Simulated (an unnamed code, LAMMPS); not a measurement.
# How settings change the result for amorphous Si (128 atoms), part 2 of 3

One fixed geometry of amorphous Si (128 atoms) is solved on a ladder of settings. A setting counts as converged where the r.m.s. difference of forces stays under 1 % of the r.m.s. force.

unnamed code; Kohn-Sham DFT, PBE, PAW (set soft_2), plane waves.

The cell: 128 Si. The quench rate of 50 K/ps is orders of magnitude faster than experiment. The network of bonds at the start is that of the classical potential that made the cell. The Brillouin zone is sampled at Γ only, in a cell whose shortest periodic width is 14 Å.

So far. Step 5 (Functional HSE06): The refusal is over memory: the job needs 10.18 GiB where 8.00 GiB were allowed.

## 6. Functional r2SCAN (500 eV)

The meta-GGA r2SCAN uses the kinetic energy density as well as the density and its gradient. Besides, the cutoff goes from 420 to 500 eV.

This step: Kohn-Sham DFT, r2SCAN, PAW (set soft_2), plane waves (unnamed code).

Input file input.yaml:

```yaml
crystal:
  lattice:
    - [13.705, 0.0, 0.0]
    - [0.0, 13.705, 0.0]
    - [0.0, 0.0, 13.705]
  atoms:
    [... the 128 atom lines of step 3 ...]
kpoints:
  mp_grid: { grid: [1, 1, 1] }
hamiltonian:
  xc: r2scan
scf:
  occupations: { method: gaussian, width: 0.025 }
output:
  forces: true
  stress: true
  populations: true
  dos:
    method: { smearing: { sigma: 0.08 } }
    de: 0.1
    projected: { site_lists: { Si: [Si] } }
  eigenvalues: true
```

Launch:

```console
> dft run input.yaml --threads 4 --pin off --max-ram 8192MiB --backend cpu --events-out ev --progress --plain --runs-dir out
```

Numbers of over 12 decimals in the logs are rounded to 6 here.

Output:

```text
[...]
Crystal: 128 atoms, lattice volume = 2574.169 Å³
Basis set: ecut = 500 eV, 65117 PW (Γ), exchange–correlation on 400×400×400 points (64 copies of the dense FFT grid, shifted against one another)
Bands: 384, of which v1, the nominal top of the filled ones, is band 256 counted from 1 (255 counted from 0)
Symmetry: 1 space group operations
[...]
k-points: 1
[...]
SCF iter   1: F=—  HF=-81739.493889 eV  |F-HF|=—  |Δ(HF+E_count)|=         —  Δρ=5.67e-3  dr2=1.60e0  dr2_τ=6.33e-1  ethr=1.77e-3  ⟨swp⟩=6.0  Hψ=1794  notcnv=0  defer=60
[...]
SCF iter  13: F=—  HF=-81740.479865 eV  |F-HF|=—  |Δ(HF+E_count)|=   3.20e-8  Δρ=9.12e-7  dr2=2.85e-7  dr2_τ=5.42e-10  ethr=1.95e-11  ⟨swp⟩=17.0  Hψ=2358  notcnv=0
SCF iter  14: F=-81740.479865 eV  HF=-81740.479865 eV  |F-HF|=6.37e-9  |Δ(HF+E_count)|=   7.57e-9  Δρ=4.18e-7  dr2=1.75e-8  dr2_τ=7.66e-11  ethr=1.95e-11  ⟨swp⟩=2.0  Hψ=841  notcnv=0
SCF 1 converged in 14 iterations: F = -81740.479865 eV  dr2 = 1.75e-8
[...]
SCF converged after 14 iterations
Free energy (F): -81740.479865 eV
[...]
Internal energy: -81740.476328 eV  (E = F + TS)
E sigma→0 (E₀):  -81740.478096 eV
Entropy (-TS):   -0.003538 eV (-0.028 meV/atom)
Fermi energy:    6.487266 eV
[...]
Σ components = -81740.479865   (vs F -81740.479865, Δ=0.00e0)
--- Forces (eV/Å), atoms counted from 1 ---
  atom   1  Si     0.02854210    -0.14773932    -0.13149464
  atom   2  Si    -0.30716411     0.48150553     0.00390437
  atom   3  Si     0.44173792     0.35367417    -0.17991261
  atom   4  Si    -1.34663704     0.27037952    -0.05936313
[...]
atom 128  Si     0.25417950     0.11152574     0.40453878
  max |Σ_I F_I| component: 1.29e-5 eV/Å
--- Stress (GPa, compression-positive) ---
       -1.662322      -1.375115       0.685298
       -1.375115      -1.731428       1.299360
        0.685298       1.299360      -0.877494
  P = ⅓ Tr σ = -1.4237 GPa (-14.237 kbar)
--- Band table (eV) ---
[...]
--- Löwdin populations: 128 sites ---
  site symbol       q [e]
     0     Si      3.9800
     1     Si      3.9551
     2     Si      3.8955
[...]
127     Si      3.9204
  spilling = 0.013669 (of n_electrons = 512.000000)
```

It took 2.1 min on 4 threads of Arm Neoverse V1, shared host; peak memory 6.1 GiB; 8.3 min of CPU time.

Forces differ from the reference by 93 meV/Å r.m.s., 17 % of their size; the pressure by -1.1 GPa. It took 2.1 min and 14 cycles; the reference's time can't be set against it, since the two runs asked for unlike analyses.

## 7. Functional LDA

LDA has no gradient correction and tends to overbind.

This step: Kohn-Sham DFT, LDA, PAW (set soft_2), plane waves (unnamed code).

input.yaml: that of step 6 with these lines changed.

```diff
@@ -10,3 +10,3 @@
 hamiltonian:
-  xc: r2scan
+  xc: lda
 scf:
```

Output:

```text
[...]
Crystal: 128 atoms, lattice volume = 2574.169 Å³
Basis set: ecut = 420 eV, 50301 PW (Γ)
Bands: 384, of which v1, the nominal top of the filled ones, is band 256 counted from 1 (255 counted from 0)
Symmetry: 1 space group operations
[...]
k-points: 1
[...]
SCF iter   1: F=—  HF=-77857.794812 eV  |F-HF|=—  |Δ(HF+E_count)|=         —  Δρ=5.17e-3  dr2=1.42e0  ethr=1.77e-3  ⟨swp⟩=6.0  Hψ=1794  notcnv=0  defer=57
[...]
SCF iter   8: F=—  HF=-77857.521837 eV  |F-HF|=—  |Δ(HF+E_count)|=   5.23e-8  Δρ=1.04e-6  dr2=1.88e-7  ethr=3.55e-10  ⟨swp⟩=2.0  Hψ=331  notcnv=0  defer=112
SCF iter   9: F=-77857.521837 eV  HF=-77857.521837 eV  |F-HF|=1.26e-8  |Δ(HF+E_count)|=   5.44e-9  Δρ=3.84e-7  dr2=2.12e-8  ethr=1.95e-11  ⟨swp⟩=17.0  Hψ=2335  notcnv=0
SCF 1 converged in 9 iterations: F = -77857.521837 eV  dr2 = 2.12e-8
[...]
SCF converged after 9 iterations
Free energy (F): -77857.521837 eV
[...]
Internal energy: -77857.514638 eV  (E = F + TS)
E sigma→0 (E₀):  -77857.518237 eV
Entropy (-TS):   -0.007199 eV (-0.056 meV/atom)
Fermi energy:    6.242857 eV
[...]
Σ components = -77857.521837   (vs F -77857.521837, Δ=0.00e0)
--- Forces (eV/Å), atoms counted from 1 ---
  atom   1  Si     0.01752964    -0.23292724    -0.21838652
  atom   2  Si    -0.27729963     0.35094737     0.05552165
  atom   3  Si     0.42887420     0.33520258    -0.21336796
  atom   4  Si    -1.20322688     0.25963431    -0.03812267
[...]
atom 128  Si     0.12429054     0.13621516     0.34279316
  max |Σ_I F_I| component: 3.01e-5 eV/Å
--- Stress (GPa, compression-positive) ---
       -3.721223      -1.117680       0.634975
       -1.117680      -3.685344       1.170825
        0.634975       1.170825      -2.999892
  P = ⅓ Tr σ = -3.4688 GPa (-34.688 kbar)
--- Band table (eV) ---
[...]
--- Löwdin populations: 128 sites ---
  site symbol       q [e]
     0     Si      3.9801
     1     Si      3.9609
     2     Si      3.9006
[...]
127     Si      3.9280
  spilling = 0.012906 (of n_electrons = 512.000000)
```

It took 43 s on 4 threads; peak memory 2.6 GiB; 2.8 min of CPU time.

Forces differ from the reference by 37 meV/Å r.m.s., 6.8 % of their size; the pressure by -3.1 GPa.

## 8. Functional PBEsol

PBEsol restores the gradient expansion of exchange for slowly varying densities and usually gives shorter bonds in solids than PBE.

This step: Kohn-Sham DFT, PBEsol, PAW (set soft_2), plane waves (unnamed code).

input.yaml: that of step 7 with these lines changed.

```diff
@@ -10,3 +10,3 @@
 hamiltonian:
-  xc: lda
+  xc: pbesol
 scf:
```

Output:

```text
[...]
Crystal: 128 atoms, lattice volume = 2574.169 Å³
Basis set: ecut = 420 eV, 50301 PW (Γ), exchange–correlation on 192×192×192 points (8 copies of the dense FFT grid, shifted against one another)
Bands: 384, of which v1, the nominal top of the filled ones, is band 256 counted from 1 (255 counted from 0)
Symmetry: 1 space group operations
[...]
k-points: 1
[...]
SCF iter   1: F=—  HF=-79503.566450 eV  |F-HF|=—  |Δ(HF+E_count)|=         —  Δρ=4.24e-3  dr2=1.28e0  ethr=1.77e-3  ⟨swp⟩=6.0  Hψ=1794  notcnv=0  defer=57
[...]
SCF iter   8: F=—  HF=-79503.352111 eV  |F-HF|=—  |Δ(HF+E_count)|=   8.83e-7  Δρ=1.65e-6  dr2=4.11e-7  ethr=5.59e-10  ⟨swp⟩=2.0  Hψ=406  notcnv=0  defer=112
SCF iter   9: F=-79503.352112 eV  HF=-79503.352112 eV  |F-HF|=2.52e-8  |Δ(HF+E_count)|=   1.27e-7  Δρ=6.61e-7  dr2=6.35e-8  ethr=1.95e-11  ⟨swp⟩=16.0  Hψ=2329  notcnv=0
SCF 1 converged in 9 iterations: F = -79503.352112 eV  dr2 = 6.35e-8
[...]
SCF converged after 9 iterations
Free energy (F): -79503.352112 eV
[...]
Internal energy: -79503.343499 eV  (E = F + TS)
E sigma→0 (E₀):  -79503.347805 eV
Entropy (-TS):   -0.008612 eV (-0.067 meV/atom)
Fermi energy:    6.376621 eV
[...]
Σ components = -79503.352112   (vs F -79503.352112, Δ=0.00e0)
--- Forces (eV/Å), atoms counted from 1 ---
  atom   1  Si    -0.02953935    -0.30512419    -0.28893223
  atom   2  Si    -0.24021414     0.35025308     0.10615100
  atom   3  Si     0.43020807     0.34917969    -0.25588582
  atom   4  Si    -1.22847214     0.23878674    -0.03231009
[...]
atom 128  Si     0.09058718     0.15131110     0.33250874
  max |Σ_I F_I| component: 7.42e-6 eV/Å
--- Stress (GPa, compression-positive) ---
       -2.449758      -1.085352       0.599160
       -1.085352      -2.420038       1.186891
        0.599160       1.186891      -1.729474
  P = ⅓ Tr σ = -2.1998 GPa (-21.998 kbar)
--- Band table (eV) ---
[...]
--- Löwdin populations: 128 sites ---
  site symbol       q [e]
     0     Si      3.9791
     1     Si      3.9605
     2     Si      3.9005
[...]
127     Si      3.9276
  spilling = 0.013137 (of n_electrons = 512.000000)
```

Elapsed: 44 s, on 4 threads; peak memory 2.9 GiB.

Forces differ from the reference by 21 meV/Å r.m.s., 3.9 % of their size; the pressure by -1.9 GPa.

## 9. Changed: basis.xc_grid = 1

Changed here: basis.xc_grid = 1.

This step: Kohn-Sham DFT, PBE, PAW (set soft_2), plane waves (unnamed code).

input.yaml, the sections that differ from step 8:

```yaml
hamiltonian:
  xc: pbe
output:
  forces: true
  stress: true
  populations: true
  dos:
    method: { smearing: { sigma: 0.1 } }
    de: 0.1
    projected: { site_lists: { Si: [Si] } }
  eigenvalues: true
basis:
  xc_grid: 1
# crystal, kpoints, scf: as in step 8
```

Output:

```text
[...]
Crystal: 128 atoms, lattice volume = 2574.169 Å³
Basis set: ecut = 420 eV, 50301 PW (Γ)
Bands: 384, of which v1, the nominal top of the filled ones, is band 256 counted from 1 (255 counted from 0)
Symmetry: 1 space group operations
[...]
k-points: 1
[...]
SCF iter   1: F=—  HF=-81332.957739 eV  |F-HF|=—  |Δ(HF+E_count)|=         —  Δρ=3.93e-3  dr2=1.21e0  ethr=1.77e-3  ⟨swp⟩=6.0  Hψ=1791  notcnv=0  defer=57
[...]
SCF iter   8: F=—  HF=-81332.799714 eV  |F-HF|=—  |Δ(HF+E_count)|=   2.84e-6  Δρ=2.07e-6  dr2=5.67e-7  ethr=8.06e-10  ⟨swp⟩=2.0  Hψ=401  notcnv=0  defer=112
SCF iter   9: F=-81332.799715 eV  HF=-81332.799715 eV  |F-HF|=1.72e-8  |Δ(HF+E_count)|=   3.81e-7  Δρ=8.44e-7  dr2=9.61e-8  ethr=1.95e-11  ⟨swp⟩=18.0  Hψ=2479  notcnv=0
SCF 1 converged in 9 iterations: F = -81332.799715 eV  dr2 = 9.61e-8
[...]
SCF converged after 9 iterations
Free energy (F): -81332.799715 eV
[...]
Internal energy: -81332.793552 eV  (E = F + TS)
E sigma→0 (E₀):  -81332.796634 eV
Entropy (-TS):   -0.006163 eV (-0.048 meV/atom)
Fermi energy:    6.457326 eV
[...]
Σ components = -81332.799715   (vs F -81332.799715, Δ=0.00e0)
--- Forces (eV/Å), atoms counted from 1 ---
  atom   1  Si    -0.03702359    -0.30535394    -0.26229209
  atom   2  Si    -0.23760662     0.38291595     0.10542330
  atom   3  Si     0.44692025     0.34717238    -0.24492568
  atom   4  Si    -1.24766226     0.23799814    -0.03072707
[...]
atom 128  Si     0.12884618     0.14377473     0.35178044
  max |Σ_I F_I| component: 6.16e-3 eV/Å
--- Stress (GPa, compression-positive) ---
       -0.568673      -1.145348       0.600249
       -1.145348      -0.568714       1.220096
        0.600249       1.220096       0.171188
  P = ⅓ Tr σ = -0.3221 GPa (-3.221 kbar)
--- Band table (eV) ---
[...]
--- Löwdin populations: 128 sites ---
  site symbol       q [e]
     0     Si      3.9795
     1     Si      3.9589
     2     Si      3.8991
[...]
127     Si      3.9251
  spilling = 0.013200 (of n_electrons = 512.000000)
```

Run time: 44 s. Hardware: 4 threads; peak memory 2.7 GiB; 2.8 min of CPU time.

Forces differ from the reference by 0.66 meV/Å r.m.s., 0.12 % of their size, well within a tolerance of 1 %.

Runs without a result: functional HSE06 (refused); functional HSE06 (refused).

## 10. The ladder side by side

Each row is set against the plane-wave reference (Kohn-Sham DFT, PBE, PAW (set soft_2), plane waves; r.m.s. force component 0.539 eV/Å). Energies are set beside the reference only for runs with its functional, potentials and electron count. Times are for 4 threads of Arm Neoverse V1, shared host. The reference's time includes grids, which some other runs skip.

| run | Δ force, r.m.s. (meV/Å) | share of r.m.s. force (%) | Δ energy (meV/atom) | Δ pressure (GPa) | cycles | time | host memory (GiB) |
| --- | --- | --- | --- | --- | --- | --- | --- |
| reference | - | - | - | - | 9 | 48 s | 2.9 |
| functional r2SCAN (500 eV) | 93.0 | 17.2 | - | -1.10 | 14 | 2.1 min | 6.1 |
| functional LDA | 36.8 | 6.82 | - | -3.15 | 9 | 43 s | 2.6 |
| functional PBEsol | 21.3 | 3.95 | - | -1.88 | 9 | 44 s | 2.9 |
| basis.xc_grid = 1 | 0.655 | 0.121 | -0.0202 | 2.0e-4 | 9 | 44 s | 2.7 |

## 11. The reference in detail

With the settings judged, the reference run is read for its physics.

Neighbours are counted within 2.77 Å (Si-Si).

Length of the force by element and coordination:

| element | coordination | atoms | mean length of the force (eV/Å) | spread | least | most |
| --- | --- | --- | --- | --- | --- | --- |
| Si | all | 128 | 0.871 | 0.338 | 0.278 | 1.70 |
| Si | 3 | 1 | 1.15 | 0 | 1.15 | 1.15 |
| Si | 4 | 100 | 0.888 | 0.343 | 0.281 | 1.70 |
| Si | 5 | 27 | 0.797 | 0.309 | 0.278 | 1.53 |

The mean of these charges, 0.053 e, is only the charge that the projection spills.

Löwdin charges by element and coordination (they lack the spilled electrons, 0.053 e an atom on average):

| element | coordination | atoms | mean charge (e) | spread | least | most |
| --- | --- | --- | --- | --- | --- | --- |
| Si | all | 128 | 0.0528 | 0.0297 | -0.0494 | 0.128 |
| Si | 3 | 1 | 0.0358 | 0 | 0.0358 | 0.0358 |
| Si | 4 | 100 | 0.0568 | 0.0284 | -0.0494 | 0.128 |
| Si | 5 | 27 | 0.0386 | 0.0306 | -0.0106 | 0.122 |

Density of states as counts of states in windows of 1 eV (from the Fermi level), total and the larger projections:

| from (eV) | to (eV) | total | Si p | Si s |
| --- | --- | --- | --- | --- |
| -14 | -13 | 0.0 | 0.0 | 0.0 |
| -13 | -12 | 7.6 | 1.6 | 6.0 |
| -12 | -11 | 24.5 | 7.2 | 17.2 |
| -11 | -10 | 24.0 | 8.1 | 15.8 |
| -10 | -9 | 43.1 | 15.5 | 27.4 |
| -9 | -8 | 35.7 | 14.4 | 21.1 |
| -8 | -7 | 26.0 | 12.1 | 13.7 |
| -7 | -6 | 39.3 | 20.6 | 18.4 |
| -6 | -5 | 39.5 | 25.7 | 13.5 |
| -5 | -4 | 45.2 | 37.4 | 7.3 |
| -4 | -3 | 66.2 | 58.6 | 6.9 |
| -3 | -2 | 66.1 | 59.3 | 5.7 |
| -2 | -1 | 53.1 | 46.9 | 4.9 |
| -1 | 0 | 43.5 | 35.4 | 6.3 |
| 0 | 1 | 48.2 | 34.5 | 9.9 |
| 1 | 2 | 62.4 | 41.2 | 13.1 |
| 2 | 3 | 74.7 | 48.4 | 12.3 |

The curve was stored every 0.100 eV, coarse against its broadening of 0.08 eV, so these counts are rough.

The levels nearest the highest filled one (over half full), pooled over k-points and spins:

| level less the highest filled one (eV) | occupation |
| --- | --- |
| -0.296 | 2 |
| -0.181 | 2 |
| -0.142 | 2 |
| -0.0789 | 2 |
| -0.0454 | 2 |
| 0 | 1.92 |
| 0.0634 | 0.068 |
| 0.077 | 0.01 |
| 0.110 | 0 |
| 0.199 | 0 |
| 0.22 | 0 |
| 0.272 | 0 |

(Part 2 of 3 ends here.)

[Logs are printed without paths, hosts, clocks, repeated set-up lines and the standing remarks that a program may print on its own settings, such as how far it seeks lower states.]

[Hosts, paths, dates, database ids (printed as entryN), source tags and the programs' standing remarks are cut or masked in the printed files.]
